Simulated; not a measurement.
# Stack of 1T-NiS2 under Hf2CF2 MXene, shifted by two thirds of the diagonal in a perpendicular field, part 3 of 3

Aim: how the stack of 1T-NiS2 under Hf2CF2 MXene, shifted by two thirds of the diagonal screens a field along its normal, and what the field does to its bands. A positive field points along +c.

Plane-wave DFT, PBE-D3(BJ), built-in PAW (the session's first sound run).

So far. Step 7 (Atoms held, field -0.3 V/Å): The dipole is -0.0862 e·Å, -0.172 e·Å from its value without field. Step 8 (Response, atoms held): The induced dipole is that of a conductor 11.15 Å thick.

### 9. Field on, atoms free, field 0.1 V/Å

This step: plane-wave DFT, PBE-D3(BJ), built-in PAW.

Now the atoms may follow the field. A weak field makes forces of meV/Å to tens of meV/Å, so the force tolerance is set well below the usual one.

Contents of input.yaml:

```yaml
crystal:
  lattice:
    - [3.281642781, 0.0, 0.0]
    - [-1.6408213905, 2.8419860145, 0.0]
    - [0.0, 0.0, 27.9995919498]
  atoms:
    - { symbol: S, position: [0.6666666667, 0.3333333333, 0.3214332557] }
    - { symbol: Ni, position: [0.0, 0.0, 0.3644188139] }
    - { symbol: S, position: [0.3333333333, 0.6666666667, 0.4069907597] }
    - { symbol: F, position: [0.0, 0.0, 0.4993818249] }
    - { symbol: Hf, position: [0.3333333333, 0.6666666667, 0.5446644874] }
    - { symbol: C, position: [0.6666666667, 0.3333333333, 0.5877754239] }
    - { symbol: Hf, position: [0.0, 0.0, 0.6305347368] }
    - { symbol: F, position: [0.3333333333, 0.6666666667, 0.6785667443] }
kpoints:
  mp_grid: { grid: [12, 12, 1] }
hamiltonian:
  xc: pbe
  dispersion: d3bj
scf:
  occupations: { method: fermi_dirac, width: 0.05 }
  convergence: { dr2_threshold: 1.0e-10 }
efield:
  axis: 3
  dipole_correction: true
  ramp_position: 0.9382
  ramp_width: 0.1064
  amplitude: 0.1
relax:
  f_tol: 0.001
  max_steps: 60
output:
  write_potential: true
  write_density: true
  volumetric_format: npy
```

The run is started by

```sh
dft run input.yaml --threads 4 --pin off --max-ram 6144MiB --backend cpu --events-out ev --progress --plain --runs-dir out
```

Numbers of over 12 decimals in the logs are rounded to 6 here.

Log:

```text
[...]
Crystal: 8 atoms, lattice volume = 261.135 Å³
Basis set: ecut = 420 eV, 5205 PW (Γ), exchange–correlation on 48×48×384 points (8 copies of the dense FFT grid, shifted against one another)
Bands: 60, of which v1, the nominal top of the filled ones, is band 50 counted from 1 (49 counted from 0)
Symmetry: 6 space group operations
[...]
k-points: 19 of 144 (time reversal used)
[...]
SCF iter   1: F=—  HF=-40967.503685 eV  |F-HF|=—  |Δ(HF+E_count)|=         —  Δρ=7.17e-2  dr2=2.21e1  ethr=3.10e-3  p=0.061 e·Å  D=4.21e-2 V/Å  ΔV_dip=-1.18 eV  dr2_dipole=8.82e-3  V_vac-E_F(+/−)=7.28/6.02 eV  ⟨swp⟩=8.2  Hψ=4808  notcnv=0  defer=9
[...]
SCF iter  15: F=-40962.073344 eV  HF=-40962.073344 eV  |F-HF|=5.24e-10  |Δ(HF+E_count)|=   3.10e-9  Δρ=7.17e-8  dr2=1.59e-11  ethr=1.00e-12  p=0.141 e·Å  D=9.75e-2 V/Å  ΔV_dip=-2.73 eV  dr2_dipole=2.90e-12  V_vac-E_F(+/−)=4.33/4.62 eV  ⟨swp⟩=7.8  Hψ=7001  notcnv=0
SCF 1 converged in 15 iterations: F = -40962.073344 eV  dr2 = 1.59e-11
[...]
relax step   1: F+E_penalty+E_count = -40962.07334380 eV  Δ(F+E_penalty+E_count) = +0.000e0 eV  max|allowed force component| = 5.005e-2 eV/Å  Δτ_max = 0.0000 Å  (15 SCF iters, accepted)
[...]
SCF iter   9: F=-40962.073400 eV  HF=-40962.073400 eV  |F-HF|=1.67e-10  |Δ(HF+E_count)|=   5.04e-9  Δρ=5.06e-8  dr2=6.32e-12  ethr=1.00e-12  p=0.143 e·Å  D=9.93e-2 V/Å  ΔV_dip=-2.78 eV  dr2_dipole=3.52e-15  V_vac-E_F(+/−)=4.28/4.62 eV  ⟨swp⟩=7.4  Hψ=6442  notcnv=0
SCF 2 converged in 9 iterations: F = -40962.073400 eV  dr2 = 6.32e-12
relax step   2: F+E_penalty+E_count = -40962.07339974 eV  Δ(F+E_penalty+E_count) = -5.595e-5 eV  max|allowed force component| = 3.393e-2 eV/Å  Δτ_max = 0.0032 Å  (9 SCF iters, accepted)
SCF iter   1: F=—  HF=-40962.073447 eV  |F-HF|=—  |Δ(HF+E_count)|=         —  Δρ=1.21e-4  dr2=2.08e-4  ethr=1.49e-6  p=0.143 e·Å  D=9.93e-2 V/Å  ΔV_dip=-2.78 eV  dr2_dipole=9.48e-5  V_vac-E_F(+/−)=4.28/4.62 eV  ⟨swp⟩=2.0  Hψ=1585  notcnv=0  defer=37
[...]
SCF iter   8: F=-40962.073429 eV  HF=-40962.073429 eV  |F-HF|=3.06e-10  |Δ(HF+E_count)|=   2.03e-8  Δρ=7.23e-8  dr2=2.06e-11  ethr=1.00e-12  p=0.142 e·Å  D=9.87e-2 V/Å  ΔV_dip=-2.76 eV  dr2_dipole=8.11e-14  V_vac-E_F(+/−)=4.30/4.62 eV  ⟨swp⟩=7.9  Hψ=6945  notcnv=0
SCF 3 converged in 8 iterations: F = -40962.073429 eV  dr2 = 2.06e-11
relax step   3: F+E_penalty+E_count = -40962.07342931 eV  Δ(F+E_penalty+E_count) = -2.956e-5 eV  max|allowed force component| = 2.219e-3 eV/Å  Δτ_max = 0.0015 Å  (8 SCF iters, accepted)
SCF iter   1: F=—  HF=-40962.073431 eV  |F-HF|=—  |Δ(HF+E_count)|=         —  Δρ=1.70e-5  dr2=4.62e-6  ethr=6.54e-8  p=0.142 e·Å  D=9.87e-2 V/Å  ΔV_dip=-2.76 eV  dr2_dipole=1.39e-6  V_vac-E_F(+/−)=4.30/4.62 eV  ⟨swp⟩=1.2  Hψ=1467  notcnv=0  defer=37
[...]
SCF iter   6: F=-40962.073430 eV  HF=-40962.073430 eV  |F-HF|=2.91e-11  |Δ(HF+E_count)|=   5.49e-9  Δρ=1.11e-7  dr2=4.68e-11  ethr=1.00e-12  p=0.142 e·Å  D=9.87e-2 V/Å  ΔV_dip=-2.76 eV  dr2_dipole=4.63e-12  V_vac-E_F(+/−)=4.30/4.62 eV  ⟨swp⟩=7.7  Hψ=6826  notcnv=0
SCF 4 converged in 6 iterations: F = -40962.073430 eV  dr2 = 4.68e-11
relax step   4: F+E_penalty+E_count = -40962.07342972 eV  Δ(F+E_penalty+E_count) = -4.159e-7 eV  max|allowed force component| = 4.250e-4 eV/Å  Δτ_max = 0.0002 Å  (6 SCF iters, accepted)
[...]
the band table was solved once a step of the walk had ended and its energy, with any forces and stress, was formed, with the checks that follow a solve (5638 applications of the Hamiltonian). They found nothing against the state; the energy, forces and stress were not computed again (output.eigenvalues in the input reference)
[...]
SCF converged after 6 iterations
Free energy (F): -40962.073430 eV
[...]
Internal energy: -40962.051411 eV  (E = F + TS)
E sigma→0 (E₀):  -40962.062421 eV
Entropy (-TS):   -0.022018 eV (-2.752 meV/atom)
Fermi energy:    3.529620 eV
Dipole field:    D = 0.098676 V/Å  (p = 0.142402 e·Å, saw-weighted, corrected)
Work function:   not extracted (applied field tilts the vacuum); planar V_es + V_field profile in the machine report
[...]
--- Forces (eV/Å), atoms counted from 1 ---
  atom   1  S     -0.00000000     0.00000000    -0.00023701
  atom   2  Ni     0.00000000    -0.00000000    -0.00010141
  atom   3  S     -0.00000000     0.00000000     0.00022716
  atom   4  F      0.00000000    -0.00000000     0.00042476
  atom   5  Hf    -0.00000000     0.00000000     0.00021752
  atom   6  C     -0.00000000     0.00000000    -0.00037918
  atom   7  Hf     0.00000000    -0.00000000     0.00010425
  atom   8  F     -0.00000000     0.00000000    -0.00025760
  max |Σ_I F_I| component: 1.49e-6 eV/Å
--- Band table (eV; the first three rows and the last of 19) ---
  k-point 0: bands = [... 46 lower, 2.0501, 3.1487, 3.1487, 3.7894, 3.7894, 4.2539, 5.0153, 5.0153, ... 6 higher]
  k-point 1: bands = [... 46 lower, 2.1835, 2.8362, 3.0659, 3.5031, 3.9530, 4.3028, 4.6218, 4.9471, ... 6 higher]
  k-point 2: bands = [... 46 lower, 2.2821, 2.4601, 2.7986, 2.9168, 3.8675, 4.4190, 4.4604, 4.8274, ... 6 higher]
  k-point 18: bands = [... 46 lower, 0.7727, 1.5756, 1.6021, 3.7827, 3.8197, 4.0513, 4.8006, 4.8919, ... 6 higher]
--- Relaxed structure (4 steps of the walk, 4 accepted, 0 SCFs on fresh bases) ---
  F+E_penalty+E_count = -40962.07342972 eV   max|allowed force component| = 4.250e-4 eV/Å
  atoms:
    - { symbol: S, position: [0.666667, 0.333333, 0.321411] }
    - { symbol: Ni, position: [-9.251858538489121e-17, 1.7347234759768074e-17, 0.364407] }
    - { symbol: S, position: [0.333333, 0.666667, 0.406993] }
    - { symbol: F, position: [-9.251858538489121e-17, 1.7347234759768074e-17, 0.499399] }
    - { symbol: Hf, position: [0.333333, 0.666667, 0.544685] }
    - { symbol: C, position: [0.666667, 0.333333, 0.587805] }
    - { symbol: Hf, position: [-9.251858538489121e-17, 1.7347234759768074e-17, 0.630590] }
    - { symbol: F, position: [0.333333, 0.666667, 0.678476] }
```

Run time: 32 s. Hardware: 4 threads of Intel Xeon Platinum 8259CL at 2.50GHz (Skylake/Cascade Lake), shared host; peak memory 0.85 GiB; 2.1 min of CPU time.

Hardly anything moved in the relaxation; the energy changed by under 0.2 meV an atom.

Numbers from this step:

```
energy at zero smearing : -40962.0624 eV
dipole along the normal : 0.1424 e·Å
```

The relaxation took 4 steps and lowered the energy by 8.6e-5 eV; the largest force on the free atoms ends at 4.2e-4 eV/Å.

The dipole is 0.142 e·Å, 0.0564 e·Å from its value without field.

### 10. Field on, atoms free, field -0.1 V/Å

The opposite sign, again from the field-free geometry; the difference of the two cancels what relaxes without a field.

input.yaml: that of step 9 with these lines changed.

```diff
@@ -27,3 +27,3 @@
   ramp_width: 0.1064
-  amplitude: 0.1
+  amplitude: -0.1
 relax:
```

Log:

```text
[...]
Crystal: 8 atoms, lattice volume = 261.135 Å³
Basis set: ecut = 420 eV, 5205 PW (Γ), exchange–correlation on 48×48×384 points (8 copies of the dense FFT grid, shifted against one another)
Bands: 60, of which v1, the nominal top of the filled ones, is band 50 counted from 1 (49 counted from 0)
Symmetry: 6 space group operations
[...]
- { symbol: S, position: [0.333333, 0.666667, 0.406950] }
    - { symbol: F, position: [-9.251858538489121e-17, 1.7347234759768077e-17, 0.499374] }
    - { symbol: Hf, position: [0.333333, 0.666667, 0.544668] }
    - { symbol: C, position: [0.666667, 0.333333, 0.587771] }
    - { symbol: Hf, position: [-9.251858538489121e-17, 1.7347234759768077e-17, 0.630505] }
    - { symbol: F, position: [0.333333, 0.666667, 0.678685] }
[key lines of the parts left out:]
SCF converged after 7 iterations
Free energy (F): -40962.056814 eV
Fermi energy:    3.537637 eV
Dipole field:    D = 0.016461 V/Å  (p = 0.023755 e·Å, saw-weighted, corrected)
```

It took 41 s on 4 threads; peak memory 0.84 GiB.

No atom moved by 0.005 Å in the relaxation.

Numbers from this step:

```
energy at zero smearing : -40962.0462 eV
dipole along the normal : 0.02376 e·Å
```

The relaxation took 6 steps and lowered the energy by 8.6e-5 eV; the largest force on the free atoms ends at 1.8e-4 eV/Å.

The dipole is 0.0238 e·Å, -0.0623 e·Å from its value without field.

### 11. Response, atoms relaxed

This step: plane-wave DFT, PBE-D3(BJ), built-in PAW; response to a field along the normal, atoms relaxed.

The same analysis on the two relaxed runs holds the ionic part too; their mesh is coarser, so small differences from the held value can come from that.

This step gave:

```
equivalent conductor thickness p/(ε₀AE) : 11.51 Å
distance between the outer atoms        : 10.00 Å
```

Table of dipole of the cell by applied field:

```tsv
applied field (V/Å)	dipole of the cell (e·Å)
-0.1000	0.0238
0.1000	0.142
```

Local field over the applied field, running mean. From the potentials at -0.1 and 0.1 V/Å; running mean over 2.5 Å. The local field over applied field by z:

z (Å), local field over applied field and a bar from the least value:
```
      4.5       1.00 ##############################
      5.0       1.00 ##############################
      5.5       0.99 ##############################
      6.0       0.97 #############################
      6.5       0.92 ############################
      7.0       0.81 #########################
      7.5       0.65 #####################
      8.0       0.49 ################
      8.5       0.32 ############
      9.0       0.16 ########
      9.5       0.08 #####
     10.0       0.02 ####
     10.5      -0.03 ##
     11.0      -0.05 ##
     11.5      -0.01 ###
     12.0      -0.01 ###
     12.5       0.01 ###
     13.0       0.02 ####
     13.5       0.03 ####
     14.0       0.00 ###
     14.5      -0.01 ###
     15.0       0.01 ####
     15.5       0.04 ####
     16.0       0.04 ####
     16.5      -0.01 ###
     17.0      -0.11 
     17.5      -0.12 
     18.0       0.14 #######
     18.5       0.20 #########
     19.0       0.36 #############
     19.5       0.64 ####################
     20.0       0.83 #########################
     20.5       0.76 #######################
     21.0       0.89 ###########################
     21.5       0.98 #############################
     22.0       1.00 ##############################
     22.5       1.00 ##############################
     23.0       1.00 ##############################
     23.5       1.00 ##############################
```

Electrons, planar mean, per unit field. Induced electron density against z:

```tsv
z (Å)	induced electron density (e/Å³ per V/Å)
4.5	6.1e-6
5.0	1.7e-5
5.5	5.2e-5
6.0	1.5e-4
6.5	4.2e-4
7.0	0.00106
7.5	0.00245
8.0	0.00404
8.5	0.00265
9.0	6.3e-4
9.5	-0.00213
10.0	-0.0116
10.5	0.00828
11.0	-3.5e-4
11.5	3.5e-4
12.0	0.00266
12.5	0.00150
13.0	-1.8e-4
13.5	-0.00459
14.0	3.3e-4
14.5	-4.8e-5
15.0	-0.0102
15.5	0.00873
16.0	8.8e-4
16.5	-0.00242
17.0	-0.0279
17.5	-0.0402
18.0	0.0601
18.5	0.0478
19.0	5.0e-5
19.5	-0.0377
20.0	-0.00584
20.5	-0.00114
21.0	-2.6e-4
21.5	-6.2e-5
22.0	-1.4e-5
22.5	-4.1e-6
```

The induced dipole is that of a conductor 11.51 Å thick.

### 12. Varying the input

This step: plane-wave DFT, PBE-D3(BJ), built-in PAW, but for the change named below.

A run with a changed input: it repeats the earlier run at 0.1 V/Å with basis.xc_grid to 2, hamiltonian.xc from pbe to lda, scf.occupations.method from fermi_dirac to methfessel_paxton and scf.occupations.width from 0.05 to 0.025.

input.yaml, the sections that differ from step 10:

```yaml
kpoints:
  mp_grid: { grid: [18, 18, 1] }
  band_path:
    path: [[0, 0, 0], [0.5, 0, 0], [0.33333333, 0.33333333, 0], [0, 0, 0]]
    npoints: 16
hamiltonian:
  xc: lda
  dispersion: d3bj
scf:
  occupations: { method: methfessel_paxton, width: 0.025 }
  convergence: { dr2_threshold: 1.0e-10 }
efield:
  axis: 3
  dipole_correction: true
  ramp_position: 0.9382
  ramp_width: 0.1064
  amplitude: 0.1
basis:
  xc_grid: 2
# crystal, output: as in step 10
# relax: removed
```

Log:

```text
Warning: the engine holds no damping parameters fitted to this dispersion correction and functional, so the run takes those fitted to pbe (hamiltonian.dispersion, under Limitations)
[...]
Crystal: 8 atoms, lattice volume = 261.135 Å³
Basis set: ecut = 420 eV, 5205 PW (Γ), exchange–correlation on 48×48×384 points (8 copies of the dense FFT grid, shifted against one another)
Bands: 60, of which v1, the nominal top of the filled ones, is band 50 counted from 1 (49 counted from 0)
Symmetry: 6 space group operations
[...]
k-points: 37 of 324 (time reversal used)
[...]
SCF iter   1: F=—  HF=-40310.229999 eV  |F-HF|=—  |Δ(HF+E_count)|=         —  Δρ=6.75e-2  dr2=2.13e1  ethr=3.10e-3  p=0.061 e·Å  D=4.21e-2 V/Å  ΔV_dip=-1.18 eV  dr2_dipole=5.26e-2  V_vac-E_F(+/−)=7.63/6.36 eV  ⟨swp⟩=8.2  Hψ=9368  notcnv=0
[...]
SCF iter  21: F=-40304.963043 eV  HF=-40304.963043 eV  |F-HF|=2.84e-10  |Δ(HF+E_count)|=   1.69e-9  S|Δr|=    0.00e0  Δρ=7.17e-8  dr2=2.68e-11  ethr=1.00e-12  p=0.136 e·Å  D=9.40e-2 V/Å  ΔV_dip=-2.63 eV  dr2_dipole=3.17e-12  V_vac-E_F(+/−)=4.67/4.86 eV  ⟨swp⟩=14.4  Hψ=9407  notcnv=0
SCF 1 converged in 21 iterations: F = -40304.963043 eV  dr2 = 2.68e-11
[...]
SCF converged after 21 iterations
Stability not checked: this state was not tested for a lower state beside it, because cold or Methfessel-Paxton smearing, or corrected tetrahedra, fill the levels in a way that the test cannot read (fill_not_monotonic; see scf.lower_state_search)
Free energy (F): -40304.963043 eV
[...]
Internal energy: -40304.962535 eV  (E = F + TS)
E sigma→0 (E₀):  -40304.962916 eV
Entropy (-TS):   -0.000508 eV (-0.064 meV/atom)
Fermi energy:    3.215846 eV
Dipole field:    D = 0.093993 V/Å  (p = 0.135643 e·Å, saw-weighted, corrected)
Work function:   not extracted (applied field tilts the vacuum); planar V_es + V_field profile in the machine report
[...]
--- Band table (eV; the first three rows and the last of 37) ---
  k-point 0: bands = [... 46 lower, 1.7371, 2.8933, 2.8933, 3.3667, 3.3667, 3.8405, 4.6230, 4.7360, ... 6 higher]
  k-point 1: bands = [... 46 lower, 1.8015, 2.7387, 2.8578, 3.2298, 3.4398, 3.8664, 4.5394, 4.7019, ... 6 higher]
  k-point 2: bands = [... 46 lower, 1.9618, 2.3919, 2.7446, 2.9056, 3.6540, 3.9293, 4.0813, 4.6218, ... 6 higher]
  k-point 36: bands = [... 46 lower, 0.5215, 1.3341, 1.3598, 3.4482, 3.4930, 3.6331, 4.3927, 4.4844, ... 6 higher]
```

It took 34 s on 4 threads; peak memory 1.1 GiB.

This step gave:

| Item | Value |
| --- | --- |
| energy at zero smearing | -40304.9629 eV |
| dipole along the normal | 0.1356 e·Å |

The electronic bands at the labelled points (eV, zero at the Fermi level):

```tsv
point	band 47	band 48	band 49	band 50	band 51	band 52	band 53	band 54
Γ	-1.48	-0.32	-0.32	0.15	0.15	0.62	1.41	1.52
halfway	-1.61	-1.35	-1.17	-1.11	0.07	1.14	1.25	1.49
M	-2.55	-2.54	-2.28	-2.23	0.81	1.23	2.44	3.13
halfway	-2.60	-2.10	-1.85	-1.13	0.40	0.70	1.81	2.59
K	-2.69	-1.88	-1.86	0.23	0.28	0.42	1.18	1.27
halfway	-1.78	-1.68	-0.96	-0.55	-0.13	0.32	0.63	2.40
Γ	-1.48	-0.32	-0.32	0.15	0.15	0.62	1.41	1.52
```

```tsv
quantity	this run	earlier run	difference
dipole along the normal (e·Å)	0.1356	0.1435	-0.0078
```

It moves by -0.00784 e·Å.

Of the bands kept, 3 cross the Fermi level on this path.

### 13. Varying the input

This step: plane-wave DFT, PBE-D3(BJ), built-in PAW.

Another changed input: it repeats the earlier run at 0.1 V/Å with scf.mixing.algorithm to msr1, scf.mixing.beta to 0.7, scf.mixing.ndim to 16 and crystal.symmetry to detect: false.

input.yaml: that of step 12 with these lines changed.

```diff
@@ -14,2 +14,3 @@
     - { symbol: F, position: [0.3333333333, 0.6666666667, 0.6785667443] }
+  symmetry: { detect: false }
 kpoints:
@@ -20,7 +21,8 @@
 hamiltonian:
-  xc: lda
+  xc: pbe
   dispersion: d3bj
 scf:
-  occupations: { method: methfessel_paxton, width: 0.025 }
+  occupations: { method: fermi_dirac, width: 0.05 }
   convergence: { dr2_threshold: 1.0e-10 }
+  mixing: { algorithm: msr1, beta: 0.7, ndim: 16 }
 efield:
@@ -35,3 +37 @@
   volumetric_format: npy
-basis:
-  xc_grid: 2
```

Log:

```text
[...]
Crystal: 8 atoms, lattice volume = 261.135 Å³
Basis set: ecut = 420 eV, 5205 PW (Γ)
Bands: 60, of which v1, the nominal top of the filled ones, is band 50 counted from 1 (49 counted from 0)
Symmetry: 1 space group operations
k-points: 164 of 324 (time reversal used)
[...]
SCF iter   1: F=—  HF=-40967.498022 eV  |F-HF|=—  |Δ(HF+E_count)|=         —  Δρ=7.17e-2  dr2=2.21e1  ethr=3.10e-3  p=0.061 e·Å  D=4.21e-2 V/Å  ΔV_dip=-1.18 eV  dr2_dipole=5.77e-3  V_vac-E_F(+/−)=7.27/6.01 eV  ⟨swp⟩=8.3  Hψ=41815  notcnv=0  defer=64
[...]
SCF iter  14: F=-40962.085670 eV  HF=-40962.085670 eV  |F-HF|=0.00e0  |Δ(HF+E_count)|=  1.38e-10  Δρ=2.01e-7  dr2=7.56e-11  ethr=1.00e-12  p=0.143 e·Å  D=9.94e-2 V/Å  ΔV_dip=-2.78 eV  dr2_dipole=8.41e-14  V_vac-E_F(+/−)=4.28/4.62 eV  ⟨swp⟩=15.8  Hψ=41330  notcnv=0
SCF 1 converged in 14 iterations: F = -40962.085670 eV  dr2 = 7.56e-11
[...]
SCF converged after 14 iterations
Free energy (F): -40962.085670 eV
[...]
Internal energy: -40962.068449 eV  (E = F + TS)
E sigma→0 (E₀):  -40962.077060 eV
Entropy (-TS):   -0.017221 eV (-2.153 meV/atom)
Fermi energy:    3.547018 eV
Dipole field:    D = 0.099423 V/Å  (p = 0.143480 e·Å, saw-weighted, corrected)
Work function:   not extracted (applied field tilts the vacuum); planar V_es + V_field profile in the machine report
[...]
--- Band table (eV; the first three rows and the last of 164) ---
  k-point 0: bands = [... 46 lower, 2.0638, 3.1645, 3.1646, 3.7597, 3.7597, 4.2265, 5.0321, 5.0321, ... 6 higher]
  k-point 1: bands = [... 46 lower, 2.1266, 3.0132, 3.1284, 3.6225, 3.8329, 4.2482, 4.8429, 4.9995, ... 6 higher]
  k-point 2: bands = [... 46 lower, 2.2814, 2.6704, 3.0141, 3.2931, 4.0472, 4.3016, 4.4036, 4.9227, ... 6 higher]
  k-point 163: bands = [... 46 lower, 0.9326, 0.9724, 1.2206, 1.3286, 4.3573, 4.7500, 6.1170, 6.7620, ... 6 higher]
```

Run time: 1.8 min. Hardware: 4 threads; peak memory 2.6 GiB; 7 min of CPU time.

This step gave:

```
energy at zero smearing : -40962.0771 eV
dipole along the normal : 0.1435 e·Å
```

Electronic bands along the path, in eV, zero at the Fermi level:

```tsv
point	band 47	band 48	band 49	band 50	band 51	band 52	band 53	band 54
Γ	-1.48	-0.38	-0.38	0.21	0.21	0.68	1.49	1.49
halfway	-1.67	-1.32	-1.20	-1.17	0.10	1.19	1.22	1.55
M	-2.61	-2.57	-2.33	-2.22	0.81	1.20	2.57	3.21
halfway	-2.66	-2.17	-1.91	-1.10	0.41	0.70	1.87	2.69
K	-2.76	-1.96	-1.93	0.25	0.29	0.47	1.22	1.32
halfway	-1.83	-1.75	-1.02	-0.52	-0.07	0.34	0.64	2.47
Γ	-1.48	-0.38	-0.38	0.21	0.21	0.68	1.49	1.49
```

```tsv
quantity	this run	earlier run	difference
dipole along the normal (e·Å)	0.1435	0.1435	-1.6e-6
```

The dipole moves by under 0.5 % or 5e-5 e·Å. The run took 14 SCF cycles against 15.

Of the bands kept, 2 cross the Fermi level on this path.

### 14. Outcome

* gap without field: none
* work function, upper face: 3.62 eV
* step between the vacuum levels: -1.67 eV
* equivalent conductor thickness, atoms held: 11.1 Å
* equivalent conductor thickness, atoms relaxed: 11.5 Å

In words: The induced dipole equals that of a perfect conductor 11.15 Å thick, while the outer atoms lie 10.00 Å apart. The two faces differ: the vacuum level above lies 1.67 eV lower than the one below. Letting the atoms follow the field adds 0.36 Å to the equivalent conductor thickness: the ionic part of the response. There is no gap over 0.03 eV, with or without the field. The main runs have no spin polarisation; a magnetic state could lie lower and would change these results. Spin-orbit coupling is left out, which matters for the bands of elements this heavy. The MXene's terminations sit over the metal atoms of its far layer; the site over carbon or nitrogen, which some compounds prefer, was not run.

[Logs are printed without paths, hosts, clocks, repeated set-up lines and the standing remarks that a program may print on its own settings, such as how far it seeks lower states.]

[Hosts, paths, dates, database ids (printed as entryN), source tags and the programs' standing remarks are cut or masked in the printed files.]

[Maps of the electrostatic potential energy from the program leave out the sawtooth potential of an applied field or a dipole correction, so their vacuum need not be flat; planar profiles and work functions include it.]
